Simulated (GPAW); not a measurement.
# Core-hole calculation of the N K edge in wurtzite (GaN)₁₋ₓ(InN)ₓ at x = 0.875

What does the N K edge look like in wurtzite (GaN)₁₋ₓ(InN)ₓ at x = 0.875?

Calculated with GPAW 26.7.0; X-ray absorption from dipole matrix elements to empty bands, plane-wave PAW LDA.

Report form: the programs' logs are mostly left out.

## Step 1: Starting point

The cell holds 16 atoms: 1 Ga, 8 N and 7 In. Its edges and angles: a = 7.001 Å, b = 6.063 Å, c = 5.638 Å, α = 90.0°, β = 90.0°, γ = 90.0°. 16-atom wurtzite cell, 7 of 8 Ga sites taken by In at random, lattice constants typed for the ends and interpolated (Vegard).

As a file:

```xyz
16
Lattice="7.0010 0.0000 0.0000 0.0000 6.0630 0.0000 0.0000 0.0000 5.6383" Properties=species:S:1:pos:R:3 pbc="T T T"
Ga    0.0013    0.0102    0.0122
N     6.9834    2.0227    0.6810
In    0.0000    2.0331    2.8393
N     0.0150    6.0589    3.5101
In    1.7536    3.0254    5.6337
N     1.7347    5.0573    0.6805
In    1.7473    5.0474    2.8228
N     1.7348    3.0310    3.5005
In    3.5100    6.0595    0.0156
N     3.4871    2.0445    0.6900
In    3.5016    2.0207    2.8167
N     3.4999    0.0052    3.5018
In    5.2488    3.0154    5.6334
N     5.2463    5.0450    0.6700
In    5.2377    5.0457    2.8189
N     5.2649    3.0383    3.5010
```

## Step 2: Relaxation

The cell was built by hand, so its atoms are relaxed first: near-edge features follow bond lengths closely.

Contents of relax.py:

```python
import numpy as np
from ase import Atoms
from ase.parallel import parprint, paropen
from gpaw import GPAW, PW, FermiDirac, Mixer, MixerDif, setup_paths
from ase.optimize import BFGS

atoms = Atoms('GaNInNInNInNInNInNInNInN',
    cell=[[7.001, 0, 0],
     [0, 6.063044, 0],
     [0, 0, 5.63825]],
    scaled_positions=[[0.000183, 0.00168, 0.002155],
     [0.997488, 0.333618, 0.120778],
     [0, 0.335333, 0.503573],
     [0.002148, 0.999309, 0.622549],
     [0.250483, 0.498996, 0.999198],
     [0.247773, 0.834121, 0.120686],
     [0.249579, 0.832484, 0.500643],
     [0.247787, 0.499918, 0.620853],
     [0.501358, 0.999417, 0.002761],
     [0.498081, 0.337215, 0.122377],
     [0.500151, 0.333275, 0.499571],
     [0.49991, 0.000857, 0.621086],
     [0.749717, 0.497334, 0.99914],
     [0.749366, 0.832093, 0.118835],
     [0.748139, 0.832203, 0.499958],
     [0.752027, 0.501113, 0.620929]],
    pbc=True)
atoms.calc = GPAW(legacy_gpaw=True, mode=PW(500, force_complex_dtype=True), xc='LDA', setups={},
    kpts={'size': (3, 3, 3), 'gamma': True}, occupations=FermiDirac(0.08),
    charge=0, mixer=Mixer(0.1, 5, 50), maxiter=150,
    convergence={'density': 0.0001, 'eigenstates': 1e-6}, txt='relax.txt')
steps = []
opt = BFGS(atoms, logfile='-')
opt.attach(lambda: steps.append([atoms.get_potential_energy(), float(np.linalg.norm(atoms.get_forces(), axis=1).max())]))
done = opt.run(fmax=0.05, steps=30)
out = dict(done=bool(done), steps=steps, frac=atoms.get_scaled_positions().tolist())
import json
with paropen('out.json', 'w') as f:
    json.dump(out, f)
```

Run with:

```
$ OMP_NUM_THREADS=1 mpirun -n 4 gpaw python relax.py
```

Elapsed: 5.5 min, on 4 MPI ranks of Arm Neoverse V1, shared host; peak memory 0.35 GiB.

In 10 steps the energy fell by 507 meV (energies extrapolated to zero smearing) and the largest force to 0.035 eV/Å. Atom 4 (N; the text counts from 1, the script from 0) is among those that moved most, by 0.15 Å.

## Step 3: The field without a hole

A plain self-consistent run shows whether there is a gap, which decides the set-up of the core-hole run.

Contents of scf.py:

```python
import numpy as np
from ase import Atoms
from ase.parallel import parprint, paropen
from gpaw import GPAW, PW, FermiDirac, Mixer, MixerDif, setup_paths
from gpaw.test import gen
setup_paths.insert(0, '.')
gen('N', name='nch1s', xcname='LDA', corehole=(1, 0, 0), write_xml=True)
from gpaw.mpi import world
world.barrier()

atoms = Atoms('GaNInNInNInNInNInNInNInN',
    cell=[[7.001, 0, 0],
     [0, 6.063044, 0],
     [0, 0, 5.63825]],
    scaled_positions=[[0.9995882, 0.9997887, 0.9999264],
     [0.9994075, 0.3100056, 0.1168649],
     [0.9997797, 0.3260129, 0.5005418],
     [0.9997752, 0.0001551, 0.6482431],
     [0.2435739, 0.5005934, 0.0006936],
     [0.2336897, 0.842968, 0.1156552],
     [0.2445409, 0.8365283, 0.500843],
     [0.2475584, 0.5011315, 0.618812],
     [0.4996225, 0.0003366, 0.0013956],
     [0.4994057, 0.3389714, 0.1188544],
     [0.4997204, 0.3349929, 0.5011133],
     [0.4998251, 0.9982921, 0.6184701],
     [0.7552481, 0.5004423, 0.0006063],
     [0.7654592, 0.8428388, 0.1154801],
     [0.7550737, 0.8364828, 0.5007195],
     [0.7519454, 0.5010601, 0.6187171]],
    pbc=True)
atoms.calc = calc = GPAW(legacy_gpaw=True, mode=PW(500, force_complex_dtype=True), xc='LDA', setups={1: 'nch1s'},
    kpts={'size': (3, 4, 4), 'gamma': True}, occupations=FermiDirac(0.05),
    charge=0, mixer=Mixer(0.1, 5, 50), maxiter=150,
    convergence={'density': 0.0001, 'eigenstates': 1e-6}, txt='scf.txt')
energy = atoms.get_potential_energy() + calc.get_reference_energy()
ef = calc.get_fermi_level()
out = dict(energy=energy, fermi=ef, forces=atoms.get_forces().tolist())
parprint(f'all-electron energy {energy:.4f} eV, Fermi level {ef:.4f} eV')
ev = np.array([[calc.get_eigenvalues(k, s) for k in range(len(calc.get_ibz_k_points()))] for s in range(calc.get_number_of_spins())])
out['homo'], out['lumo'], out['counts'] = ev[ev < ef].max(), ev[ev > ef].min(), sorted(set((ev < ef).sum((0, 2)).tolist()))
out['filled'] = (ev[:, 0] < ef).sum(1).tolist()
import json
with paropen('out.json', 'w') as f:
    json.dump(out, f)
```

Run with:

```
$ OMP_NUM_THREADS=1 mpirun -n 4 gpaw python scf.py
```

Wall time 95 s (4 MPI ranks); peak memory 0.39 GiB; 6.3 min of CPU time.

The mesh shows no gap, so the system is treated as a metal and the core electron is put at the Fermi level (neutral cell).

## Step 4: Reference energy of the cell

The photon energy needs a difference of total energies, so the cell and mesh of the coming hole run are first run without a hole.

Changes to scf.py since step 3:

```diff
@@ -32,3 +32,3 @@
 atoms.calc = calc = GPAW(legacy_gpaw=True, mode=PW(500, force_complex_dtype=True), xc='LDA', setups={1: 'nch1s'},
-    kpts={'size': (3, 4, 4), 'gamma': True}, occupations=FermiDirac(0.05),
+    kpts={'size': (3, 3, 3), 'gamma': True}, occupations=FermiDirac(0.1),
     charge=0, mixer=Mixer(0.1, 5, 50), maxiter=150,
```

Elapsed: 56 s, on 4 MPI ranks; peak memory 0.34 GiB.

Reference energy: -1183512.504 eV with the cores included.

## Step 5: Spectrum with XCH, N atom 2

The holes are 5.6 Å apart. In GPAW the data set carries the hole's charge, so charge=0 means a charged cell and charge=-1 a neutral one. The excited electron is kept in the cell, where it fills the lowest empty states and screens the hole. After the field has converged, empty bands are computed with the density fixed and the dipole matrix elements are summed.

The absorber has 1 Ga at 1.99 Å and 3 In at 2.16 Å (distorted tetrahedral).

Contents of xas.py:

```python
import numpy as np
from ase import Atoms
from ase.parallel import parprint, paropen
from gpaw import GPAW, PW, FermiDirac, Mixer, MixerDif, setup_paths
from gpaw.test import gen
setup_paths.insert(0, '.')
gen('N', name='fch1s', xcname='LDA', corehole=(1, 0, 1), write_xml=True)
from gpaw.mpi import world
world.barrier()

atoms = Atoms('GaNInNInNInNInNInNInNInN',
    cell=[[7.001, 0, 0],
     [0, 6.063044, 0],
     [0, 0, 5.63825]],
    scaled_positions=[[0.9995882, 0.9997887, 0.9999264],
     [0.9994075, 0.3100056, 0.1168649],
     [0.9997797, 0.3260129, 0.5005418],
     [0.9997752, 0.0001551, 0.6482431],
     [0.2435739, 0.5005934, 0.0006936],
     [0.2336897, 0.842968, 0.1156552],
     [0.2445409, 0.8365283, 0.500843],
     [0.2475584, 0.5011315, 0.618812],
     [0.4996225, 0.0003366, 0.0013956],
     [0.4994057, 0.3389714, 0.1188544],
     [0.4997204, 0.3349929, 0.5011133],
     [0.4998251, 0.9982921, 0.6184701],
     [0.7552481, 0.5004423, 0.0006063],
     [0.7654592, 0.8428388, 0.1154801],
     [0.7550737, 0.8364828, 0.5007195],
     [0.7519454, 0.5010601, 0.6187171]],
    pbc=True)
atoms.calc = calc = GPAW(legacy_gpaw=True, mode=PW(500, force_complex_dtype=True), xc='LDA', setups={1: 'fch1s'},
    kpts={'size': (3, 3, 3), 'gamma': True}, occupations=FermiDirac(0.1),
    charge=-1, mixer=Mixer(0.1, 5, 50), maxiter=150,
    convergence={'density': 0.0001, 'eigenstates': 1e-6}, txt='scf.txt')
energy = atoms.get_potential_energy() + calc.get_reference_energy()
ef = calc.get_fermi_level()
out = dict(energy=energy, fermi=ef, forces=atoms.get_forces().tolist())
parprint(f'all-electron energy {energy:.4f} eV, Fermi level {ef:.4f} eV')
ev = np.array([[calc.get_eigenvalues(k, s) for k in range(len(calc.get_ibz_k_points()))] for s in range(calc.get_number_of_spins())])
out['homo'], out['lumo'], out['counts'] = ev[ev < ef].max(), ev[ev > ef].min(), sorted(set((ev < ef).sum((0, 2)).tolist()))
out['filled'] = (ev[:, 0] < ef).sum(1).tolist()

from ase.units import Ha
from gpaw.xas import dipole_matrix_elements
nb = int(calc.get_number_of_electrons() / 2) + 124
top, nb = nb, nb + 8 + nb // 12
nscf = calc.fixed_density(kpts={'size': (4, 4, 4), 'gamma': True}, nbands=nb,
    convergence={'bands': top, 'eigenstates': 5e-3}, maxiter=60, txt='nscf.txt')
cell = atoms.cell.array
ops = [cell.T @ U.T @ np.linalg.inv(cell.T) for U in nscf.wfs.kd.symmetry.op_scc]
E = np.arange(-6, 30, 0.1)
fwhm = np.interp(E, [4, 25], [0.9, 3.5])
Y, X, zero, highest = 0, 0, 1e9, 1e9
for spin in range(nscf.get_number_of_spins()):
    wfs = nscf.wfs
    mine = wfs.bd.get_slice()  # this rank's bands
    A = dipole_matrix_elements(wfs.setups[1])
    eps = np.zeros((wfs.kd.nibzkpts, nb))
    d = np.zeros((3, A.shape[1], wfs.kd.nibzkpts, nb), complex)
    for kpt in wfs.kpt_u:
        if kpt.s == spin and 1 in kpt.P_ani:
            eps[kpt.k, mine] = kpt.eps_n * Ha
            d[:, :, kpt.k, mine] = (kpt.weight * wfs.nspins / 2) ** 0.5 * np.inner(A, kpt.P_ani[1])
    world.sum(eps)
    world.sum(d)
    T = np.einsum('amkn,bmkn->abkn', d, d.conj()).real
    T = sum(np.einsum('ai,ijkn,bj->abkn', R, T, R) for R in ops) / len(ops)
    empty = eps > ef
    zero, highest = min(zero, eps[empty].min()), min(highest, eps[:, top - 1].min())
    lines = [(eps, T, empty)] if spin == 0 else lines + [(eps, T, empty)]
for eps, T, empty in lines:
    f = np.einsum('aakn->akn', T).reshape(3, -1)
    x = eps.ravel() - zero
    w = np.interp(x, E, fwhm) / 2.35482
    g = np.exp(-0.5 * ((E[:, None] - x) / w) ** 2) / (w * (2 * np.pi) ** 0.5)
    Y = Y + (f * empty.ravel()) @ g.T
    X = X + (f * ~empty.ravel()) @ g.T
out.update(E=E.round(2).tolist(), xas=Y.tolist(), xes=X.tolist(), zero=zero, valid=highest - zero, nk=len(eps), nb=nb)
for i in range(0, len(E), 10):
    parprint(f'{E[i]:7.2f}', *(f'{v:10.3e}' for v in Y[:, i]))
import json
with paropen('out.json', 'w') as f:
    json.dump(out, f)
```

Run with:

```
$ OMP_NUM_THREADS=1 mpirun -n 4 gpaw python xas.py
```

Wall time 4.9 min (4 MPI ranks); peak memory 0.68 GiB.

The N K spectrum, N atom 2, excited-electron core hole (neutral cell) (energy from the lowest empty level; intensity scaled to a mean of 1 over the first 20 eV):

```csv
E (eV),isotropic,ε ∥ x,ε ∥ y,ε ∥ z
-2.0,0.00,0.00,0.00,0.00
-1.5,0.00,0.00,0.00,0.00
-1.0,0.00,0.00,0.00,0.00
-0.5,0.07,0.10,0.06,0.04
0.0,0.39,0.47,0.39,0.31
0.5,0.96,0.94,0.91,1.04
1.0,1.44,1.44,1.25,1.64
1.5,1.52,1.66,1.28,1.62
2.0,1.77,1.89,1.30,2.13
2.5,2.00,1.94,1.60,2.45
3.0,2.52,2.75,2.58,2.23
3.5,3.23,3.30,4.15,2.25
4.0,2.86,2.28,4.04,2.27
4.5,1.76,1.28,2.20,1.80
5.0,1.00,0.76,1.04,1.21
5.5,1.07,0.78,0.90,1.53
6.0,1.17,0.94,0.89,1.66
6.5,0.95,0.95,0.78,1.13
7.0,0.87,0.98,0.89,0.75
7.5,0.89,1.04,1.06,0.58
8.0,0.89,1.05,1.14,0.48
8.5,0.85,0.99,1.11,0.44
9.0,0.73,0.87,0.90,0.43
9.5,0.59,0.70,0.60,0.46
10.0,0.48,0.53,0.40,0.52
10.5,0.43,0.41,0.32,0.56
11.0,0.38,0.32,0.27,0.54
11.5,0.34,0.26,0.25,0.51
12.0,0.33,0.24,0.25,0.49
12.5,0.35,0.26,0.30,0.49
13.0,0.39,0.30,0.37,0.50
13.5,0.44,0.35,0.45,0.53
14.0,0.50,0.39,0.52,0.59
14.5,0.55,0.43,0.57,0.65
15.0,0.59,0.47,0.61,0.69
15.5,0.63,0.53,0.66,0.70
16.0,0.66,0.59,0.73,0.66
16.5,0.70,0.65,0.83,0.61
17.0,0.75,0.73,0.96,0.55
17.5,0.81,0.82,1.09,0.52
18.0,0.88,0.92,1.18,0.53
18.5,0.94,1.00,1.23,0.58
19.0,0.98,1.05,1.21,0.67
19.5,1.00,1.05,1.15,0.79
20.0,1.01,1.02,1.08,0.92
20.5,1.00,0.97,1.00,1.03
21.0,0.98,0.90,0.93,1.10
21.5,0.93,0.84,0.87,1.10
22.0,0.88,0.78,0.81,1.04
22.5,0.81,0.73,0.77,0.94
23.0,0.75,0.70,0.73,0.83
23.5,0.69,0.67,0.69,0.73
24.0,0.65,0.64,0.65,0.65
24.5,0.61,0.63,0.61,0.60
25.0,0.58,0.62,0.57,0.57
25.5,0.56,0.61,0.52,0.56
26.0,0.55,0.61,0.47,0.56
26.5,0.54,0.61,0.44,0.57
27.0,0.53,0.60,0.41,0.59
```

Main maxima below 24 eV (height): 3.6 eV (3.26), 5.9 eV (1.18) and 20.0 eV (1.01). A K edge sees empty p states on the absorber.

The total-energy difference is 401.36 eV. One term is added: -7.76 eV, since the hole is spin-paired here and a spin-polarised one costs that much less in the free atom (computed apart). The photon energy is then 393.60 eV. The functional leaves an error in such absolute values: in the free atom LDA prices this hole 3.5 eV below PBE (computed apart), and PBE is itself good to a few eV.

## Step 6: Cell without a hole, the energy reference

The absorbing element, whose data set is made anew, changes for the next run, so it gets a reference energy of its own.

Changes to scf.py since step 4:

```diff
@@ -6,3 +6,3 @@
 setup_paths.insert(0, '.')
-gen('N', name='nch1s', xcname='LDA', corehole=(1, 0, 0), write_xml=True)
+gen('Ga', name='nch1s', xcname='LDA', corehole=(1, 0, 0), write_xml=True)
 from gpaw.mpi import world
@@ -31,3 +31,3 @@
     pbc=True)
-atoms.calc = calc = GPAW(legacy_gpaw=True, mode=PW(500, force_complex_dtype=True), xc='LDA', setups={1: 'nch1s'},
+atoms.calc = calc = GPAW(legacy_gpaw=True, mode=PW(500, force_complex_dtype=True), xc='LDA', setups={0: 'nch1s'},
     kpts={'size': (3, 3, 3), 'gamma': True}, occupations=FermiDirac(0.1),
```

Run with:

```
$ OMP_NUM_THREADS=1 mpirun -n 4 gpaw python scf.py
```

Run time: 56 s. Hardware: 4 MPI ranks; peak memory 0.33 GiB; 3.7 min of CPU time.

Reference energy: -1183512.504 eV with the cores included.

## Step 7: Spectrum with XCH, Ga atom 1

The holes are 5.6 Å apart. The excited electron is kept in the cell, where it fills the lowest empty states and screens the hole. After the field has converged, empty bands are computed with the density fixed and the dipole matrix elements are summed.

The absorber has 1 N at 1.98 Å, 1 N at 1.99 Å and 2 N at 2.00 Å (tetrahedral).

Changes to xas.py since step 5:

```diff
@@ -6,3 +6,3 @@
 setup_paths.insert(0, '.')
-gen('N', name='fch1s', xcname='LDA', corehole=(1, 0, 1), write_xml=True)
+gen('Ga', name='fch1s', xcname='LDA', corehole=(1, 0, 1), write_xml=True)
 from gpaw.mpi import world
@@ -31,3 +31,3 @@
     pbc=True)
-atoms.calc = calc = GPAW(legacy_gpaw=True, mode=PW(500, force_complex_dtype=True), xc='LDA', setups={1: 'fch1s'},
+atoms.calc = calc = GPAW(legacy_gpaw=True, mode=PW(500, force_complex_dtype=True), xc='LDA', setups={0: 'fch1s'},
     kpts={'size': (3, 3, 3), 'gamma': True}, occupations=FermiDirac(0.1),
@@ -52,3 +52,3 @@
 E = np.arange(-6, 30, 0.1)
-fwhm = np.interp(E, [4, 25], [0.9, 3.5])
+fwhm = np.interp(E, [4, 25], [1.82, 3.5])
 Y, X, zero, highest = 0, 0, 1e9, 1e9
@@ -57,3 +57,3 @@
     mine = wfs.bd.get_slice()  # this rank's bands
-    A = dipole_matrix_elements(wfs.setups[1])
+    A = dipole_matrix_elements(wfs.setups[0])
     eps = np.zeros((wfs.kd.nibzkpts, nb))
@@ -61,5 +61,5 @@
     for kpt in wfs.kpt_u:
-        if kpt.s == spin and 1 in kpt.P_ani:
+        if kpt.s == spin and 0 in kpt.P_ani:
             eps[kpt.k, mine] = kpt.eps_n * Ha
-            d[:, :, kpt.k, mine] = (kpt.weight * wfs.nspins / 2) ** 0.5 * np.inner(A, kpt.P_ani[1])
+            d[:, :, kpt.k, mine] = (kpt.weight * wfs.nspins / 2) ** 0.5 * np.inner(A, kpt.P_ani[0])
     world.sum(eps)
```

Run with:

```
$ OMP_NUM_THREADS=1 mpirun -n 4 gpaw python xas.py
```

It took 5 min on 4 MPI ranks; peak memory 0.67 GiB.

The Ga K spectrum, Ga atom 1, excited-electron core hole (neutral cell) (energy from the lowest empty level; intensity scaled to a mean of 1 over the first 20 eV):

```csv
E (eV),isotropic,ε ∥ x,ε ∥ y,ε ∥ z
-2.0,0.00,0.00,0.00,0.00
-1.0,0.03,0.03,0.03,0.03
0.0,0.23,0.23,0.24,0.21
1.0,0.58,0.56,0.58,0.59
2.0,0.73,0.75,0.72,0.71
3.0,0.83,0.84,0.78,0.87
4.0,1.23,1.08,1.07,1.53
5.0,1.91,1.94,1.90,1.90
6.0,2.19,2.54,2.49,1.54
7.0,1.56,1.72,1.78,1.18
8.0,1.06,0.97,0.99,1.20
9.0,0.85,0.72,0.67,1.16
10.0,0.61,0.52,0.50,0.81
11.0,0.52,0.46,0.49,0.62
12.0,0.62,0.57,0.59,0.70
13.0,0.86,0.81,0.81,0.97
14.0,1.11,1.07,1.06,1.20
15.0,1.17,1.21,1.18,1.11
16.0,1.06,1.15,1.17,0.88
17.0,0.93,0.98,1.07,0.73
18.0,0.83,0.86,0.94,0.68
19.0,0.76,0.77,0.81,0.69
20.0,0.71,0.70,0.71,0.74
21.0,0.68,0.64,0.63,0.76
22.0,0.62,0.59,0.56,0.70
23.0,0.55,0.54,0.50,0.62
24.0,0.49,0.49,0.44,0.55
25.0,0.45,0.44,0.41,0.51
26.0,0.43,0.40,0.39,0.48
27.0,0.41,0.39,0.40,0.45
```

Main maxima below 26 eV (height): 5.8 eV (2.22) and 14.8 eV (1.17). 

The energy difference (zero at 10381 eV) isn't read as a photon energy: for so heavy an absorber the terms left out (the hole's spin, the functional's error) amount to tens of eV or more.

## Step 8: What came out

| Quantity | Value |
| --- | --- |
| absorber and edge | N K, atom 2 of the ground-state input (counted from 1) |
| surroundings | 1 Ga at 1.99 Å and 3 In at 2.16 Å (distorted tetrahedral) |
| highest intensity below 16 eV | 3.6 eV above the zero, height 3.26 |
| photon energy of the zero, with the added terms | 393.6 eV (raw 401.4 eV; LDA puts this hole about 4 eV below PBE, itself good to a few eV) |

**Reading.** The N K edge of atom 2, with 1 Ga at 1.99 Å and 3 In at 2.16 Å (distorted tetrahedral), has its highest intensity of the first 16 eV at 3.6 eV above the zero, near 397 eV in photon energy (LDA puts this hole about 4 eV below PBE, itself good to a few eV), 3.3 times the mean level of the first 20 eV (Gaussian full width 0.9 eV up to 4 eV, rising linearly to 3.5 eV at 25 eV). At the N K edge of atom 2 polarisation matters most near 3.7 eV, where the curves differ by 2.2 on this scale. The cell shows no gap over 0.35 eV; the host's own band filling, the defect's levels or the functional may be the cause. The holes are only 5.6 Å apart, so the shape is probably not converged with cell size; no larger cell was run here. The mesh is coarse (0.28 Å⁻¹ between points), so small maxima may be mesh ripples. Lifetime broadening is put in by hand, and intensities beyond about 20 eV depend on it and on the partial waves; weight that the partial waves miss at high energy is lost.

[Logs are printed without paths, hosts, clocks, repeated set-up lines and the standing remarks that a program may print on its own settings, such as how far it seeks lower states.]

[Hosts, paths, dates, database ids (printed as entryN), source tags and the programs' standing remarks are cut or masked in the printed files.]

[Lists of maxima count a maximum above −3 eV only where it reaches 4 % of the highest in the window and stands out from its surroundings by 2 % of it (1.5 % where it reaches 55 %); shoulders and weaker maxima are passed over, and of the rest the first, up to two pre-edge ones and the few strongest are named.]
